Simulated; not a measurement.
# PtSe2/PtSe2 (1T bilayer): band gap by G0W0 on PBE, part 2 of 2

Wanted: the gap of PtSe2/PtSe2 (1T bilayer) with a many-body correction, and the time that it takes.

PBE, then G0W0 on it, plane waves, PAW. Known limits of the many-body steps: finite bands, screening cutoff and k mesh; no spin-orbit coupling in G0W0; no spin polarisation.

So far. Step 2 (The PBE band structure): Over mesh and path the gap is 0.839 eV, from k = (0.100, 0.100, 0.000) to k = (0.250, 0.000, 0.000). The least direct gap found is 1.024 eV, at k = (0.200, 0.000, 0.000). On the 6×6×1 mesh alone the same run gives 1.200 eV, so that mesh misses an edge of PBE: 1.200 − 0.839 = +0.361 eV. The program's warnings for this run: xc potential rough in thin density.

## 4. Spin-orbit coupling

This run has two-component orbitals with spin-orbit coupling.

This step: DFT, PBE with spin-orbit coupling, plane waves, PAW.

input.yaml

```yaml
crystal:
  lattice:
    - [3.7099653742, 0.0, 0.0]
    - [-1.8549826871, 3.2129242612, 0.0]
    - [0.0, 0.0, 40.9]
  atoms:
    - { symbol: Pt, position: [0.0, 0.0, 0.4243874778] }
    - { symbol: Se, position: [0.3333333333, 0.6666666667, 0.4566293747] }
    - { symbol: Se, position: [0.6666666667, 0.3333333333, 0.3920469516] }
    - { symbol: Pt, position: [0.6666666667, 0.3333333333, 0.5756125222] }
    - { symbol: Se, position: [0.0, 0.0, 0.6079530484] }
    - { symbol: Se, position: [0.3333333333, 0.6666666667, 0.5433706253] }
  periodic: [true, true, false]
kpoints:
  mp_grid: { grid: [6, 6, 1] }
  band_path:
    path:
      - [0.0, 0.0, 0.0]
      - [0.5, 0.0, 0.0]
      - [0.3333333333, 0.3333333333, 0.0]
      - [0.1, 0.1, 0.0]
      - [0.25, 0.0, 0.0]
      - [0.2, 0.0, 0.0]
    npoints: 1
hamiltonian:
  xc: pbe
scf:
  occupations: { method: fermi_dirac, width: 0.02 }
  n_extra_bands: 12
magnetization:
  noncollinear: true
  spin_orbit: true
output:
  eigenvalues: true
```

Command:

```
dft run input.yaml --threads 8 --pin off --max-ram 17510MiB --backend cpu --events-out ev --progress --plain --runs-dir out
```

Numbers of over 12 decimals in the logs are rounded to 6 here.

Output:

```text
[...]
non-collinear run that drives no moment, with spin-orbit: no starting moment large enough to seed its density (crystal.atoms[].spin), no starting occupations that ask for one, no magnetisation constraint and no magnetic field, so the semilocal B_xc is pinned to zero
Crystal: 6 atoms, lattice volume = 487.521 Å³
Basis set: ecut = 420 eV, 9557 PW (Γ)
Bands: 112, of which v1, the nominal top of the filled ones, is band 100 counted from 1 (99 counted from 0)
Symmetry: 12 space group operations + 12 with time reversal
[...]
k-points: 7 of 36
Projection manifold: j_resolved (fully-relativistic pseudo-atomic orbitals)
[...]
SCF iter   1: F=—  HF=-46996.175274 eV  |F-HF|=—  |Δ(HF+E_count)|=         —  Δρ=4.22e-2  dr2=9.22e0  dr2_m=0.00e0 (ungated)  ethr=3.10e-3  |M|=0.00e0 ∫|m|=0.00e0 μB  |m|>n=0.0e0 m-floor=0.0e0 τ_xc=0.0e0  β_m=0.30  ⟨swp⟩=15.1  Hψ=2609  notcnv=0
[...]
spin=Noncollinear: Resta preconditioning applied to the charge; magnetization (m_x, m_y, m_z) channels mix plain (no charge-response kernel on spin).
SCF iter   2: F=—  HF=-46994.618275 eV  |F-HF|=—  |Δ(HF+E_count)|=    1.56e0  Δρ=1.63e-2  dr2=5.19e-1  dr2_m=0.00e0 (ungated)  ethr=3.10e-3  |M|=0.00e0 ∫|m|=0.00e0 μB  |m|>n=0.0e0 m-floor=0.0e0 τ_xc=0.0e0  β_m=0.32  ⟨swp⟩=3.1  Hψ=769  notcnv=0  defer=28
[...]
SCF iter  10: F=-46994.535765 eV  HF=-46994.535765 eV  |F-HF|=1.18e-8  |Δ(HF+E_count)|=   3.59e-7  Δρ=1.88e-6  dr2=3.85e-8  dr2_m=0.00e0 (ungated)  ethr=1.00e-10  |M|=0.00e0 ∫|m|=0.00e0 μB  |m|>n=0.0e0 m-floor=0.0e0 τ_xc=0.0e0  ⟨swp⟩=16.6  Hψ=1496  notcnv=0
SCF 1 converged in 10 iterations: F = -46994.535765 eV  dr2 = 3.85e-8
[...]
SCF converged after 10 iterations
Magnetization: |M| = 0.0000 μB,  M = (+0.0000, +0.0000, +0.0000) μB
Absolute magnetization: 0.0000 μB (∫|m|)
  site 0: m = (+0.0000, +0.0000, +0.0000) μB, |m| = 0.0000 μB  (R = 1.04 Å)
  site 1: m = (+0.0000, +0.0000, +0.0000) μB, |m| = 0.0000 μB  (R = 1.04 Å)
  site 2: m = (+0.0000, +0.0000, +0.0000) μB, |m| = 0.0000 μB  (R = 1.04 Å)
  site 3: m = (+0.0000, +0.0000, +0.0000) μB, |m| = 0.0000 μB  (R = 1.04 Å)
  site 4: m = (+0.0000, +0.0000, +0.0000) μB, |m| = 0.0000 μB  (R = 1.04 Å)
  site 5: m = (+0.0000, +0.0000, +0.0000) μB, |m| = 0.0000 μB  (R = 1.04 Å)
Free energy (F): -46994.535765 eV
[...]
Internal energy: -46994.535765 eV  (E = F + TS)
E sigma→0 (E₀):  -46994.535765 eV
Fermi energy:    -4.701302 eV
[...]
--- Band table (eV; the first three rows and the last of 7) ---
  k-point 0: bands = [... 96 lower, -5.5256, -5.5256, -5.4501, -5.4501, -2.7939, -2.7939, -2.7488, -2.7488, ... 8 higher]
  k-point 1: bands = [... 96 lower, -5.6162, -5.6162, -5.2786, -5.2786, -4.1218, -4.1218, -3.9006, -3.9006, ... 8 higher]
  k-point 2: bands = [... 96 lower, -6.2530, -6.2530, -5.9729, -5.9729, -4.0627, -4.0627, -3.5619, -3.5619, ... 8 higher]
  k-point 6: bands = [... 96 lower, -6.5404, -6.5404, -6.3993, -6.3993, -4.0595, -4.0595, -3.9035, -3.9035, ... 8 higher]
```

It took 26 s on 8 threads of Arm Neoverse V2, shared host; peak memory 4.1 GiB.

This step gave:

* gap: 0.8219 eV
* valence top at: k = (0.100, 0.100, 0.000)
* conduction bottom at: k = (0.250, 0.000, 0.000)
* least direct gap: 0.9833 eV
* cell height: 40.9 Å
* thickness between outer atoms: 8.831 Å
* ionisation potential (top face): 5.261 eV
* electron affinity (top face): 4.439 eV

Over mesh and listed points the gap is 0.822 eV, from k = (0.100, 0.100, 0.000) to k = (0.250, 0.000, 0.000). The least direct gap found is 0.983 eV, at k = (0.200, 0.000, 0.000). On the 6×6×1 mesh alone the same run gives 1.157 eV, so that mesh misses an edge of PBE+SOC: 1.157 − 0.822 = +0.335 eV. PBE+SOC against PBE: 0.822 − 0.839 = −0.017 eV, with the same mesh, set of files (read in its fully relativistic form for the spin-orbit run) and cutoff, and both edges at the same k points. The spin-orbit run sees mesh and listed points alone, so its gap is an upper bound: the coupling can move an edge off these points, and the change over the zone, its sign included where it is small, is not known.

## 5. The runs together

Each gap is the least one over the points named; times are wall times on shared hosts, not benchmarks. A G0W0 time includes the run's own self-consistent start. Runs with listed points see these and the mesh alone, so an edge that moves elsewhere is missed. Rows marked * are further runs, not shown as steps, whose inputs differ from the G0W0 step on the same start in the columns given; solver thresholds can differ too.

| level | mesh | files, cutoff | bands summed, screening | points | gap (eV) | valence top | conduction bottom | least direct gap (eV) | time |
| --- | --- | --- | --- | --- | --- | --- | --- | --- | --- |
| PBE | 6×6×1 | soft_2 PAW, 420 eV | - | mesh and path | 0.839 | (0.100, 0.100, 0.000) | (0.250, 0.000, 0.000) | 1.024 | 4.1 s |
| PBE+SOC | 6×6×1 | soft_2 PAW, 420 eV | - | mesh and listed points | 0.822 | (0.100, 0.100, 0.000) | (0.250, 0.000, 0.000) | 0.983 | 26 s |
| G0W0@PBE* | 6×6×1 | soft_2 PAW, 420 eV | 340, 41 eV | 6 of 7 irreducible mesh points | 1.771 | (0.000, 0.167, 0.000) | (0.000, 0.167, 0.000) | 1.771 | 70 s |
| G0W0@PBE | 6×6×1 | soft_2 PAW, 420 eV | 769, 75 eV | 6 of 7 irreducible mesh points | 1.833 | (0.000, 0.167, 0.000) | (0.000, 0.167, 0.000) | 1.833 | 6.1 min |

## 6. Results

```yaml
pbe_gap_over_mesh_and_path: 0.839 eV, from k = (0.100, 0.100, 0.000) to k = (0.250, 0.000, 0.000)
g0w0_pbe_gap_over_6_of_7_irreducible_mesh_points: 1.833 eV, direct, at k = (0.000, 0.167, 0.000)
pbe_soc_gap_over_mesh_and_listed_points: 0.822 eV
gw_settings: 6×6×1 mesh, 719 empty bands, screening to 75 eV
known_limits: finite bands, screening cutoff and k mesh; no spin-orbit coupling in G0W0; no spin polarisation
```

**Reading.** Over 6 of 7 irreducible mesh points the G0W0 gap is 1.833 eV, direct, at k = (0.000, 0.167, 0.000). The PBE gap of this run on the mesh is 1.200 eV. The two states that bound the G0W0 gap lie that far apart at the start, so the correction of the gap is 1.833 − 1.200 = +0.633 eV. The valence state moves by −5.574 − (−5.333) = −0.241 eV and the conduction state by −3.742 − (−4.133) = +0.391 eV, on the run's own scale; with 340 bands the edge states move by +0.068 and +0.638 eV, so the split between the edges depends on the bands and cutoff. Over mesh and path, PBE puts the valence top at k = (0.100, 0.100, 0.000) and conduction bottom at k = (0.250, 0.000, 0.000), where no G0W0 correction was computed. The G0W0 gap over the whole zone is therefore not known from this run; at its settings it can only be equal to or under the 1.833 eV found, and no correction is carried over from another point. For the start itself the gap is 0.839 eV over mesh and path and 1.200 eV on the mesh of the G0W0 run. From 340 bands and 41 eV to 769 bands and 75 eV the gap moves by 1.833 − 1.771 = +0.062 eV; bands and screening cutoff rise together, so their parts are not told apart. Two runs can't test a law of convergence, so the limit is not known. PBE+SOC against PBE: 0.822 − 0.839 = −0.017 eV, with the same mesh, set of files (read in its fully relativistic form for the spin-orbit run) and cutoff, and both edges at the same k points. The spin-orbit run sees mesh and listed points alone, so its gap is an upper bound: the coupling can move an edge off these points, and the change over the zone, its sign included where it is small, is not known. What spin-orbit coupling does to the G0W0 levels was not computed, so no sum with the G0W0 gap is formed. For the G0W0 step: the program's warnings for this run: eigensolver not converged. The G0W0 runs are scalar-relativistic. The runs have no spin polarisation, and the cell holds Pt; whether a magnetic state lies lower is not shown here. Where d states form a band edge, one-shot GW is known to depend on its start; the orbital character of the edges was not analysed here. No pair of G0W0 runs that differ in the mesh alone is shown (6×6×1 is a supercell whose nearest images lie 22 Å apart), so the error from the mesh is not known here. G0W0 is shown with one set of atomic data (soft_2 PAW), so the error from the files is not known here.

[Paths, hosts, dates, memory and timing lines, banners, echoed tables and standing remarks are left out of the program output.]

[Logs are printed without paths, hosts, clocks, repeated set-up lines and the standing remarks that a program may print on its own settings, such as how far it seeks lower states.]

[Runs of the session that timed out or met a known fault of the program may be left out.]

[Cells called generated may have been cut or substituted from an entry of the Crystallography Open Database or the Materials Project.]

[Hosts, paths, dates, database ids (printed as entryN), source tags and the programs' standing remarks are cut or masked in the printed files.]
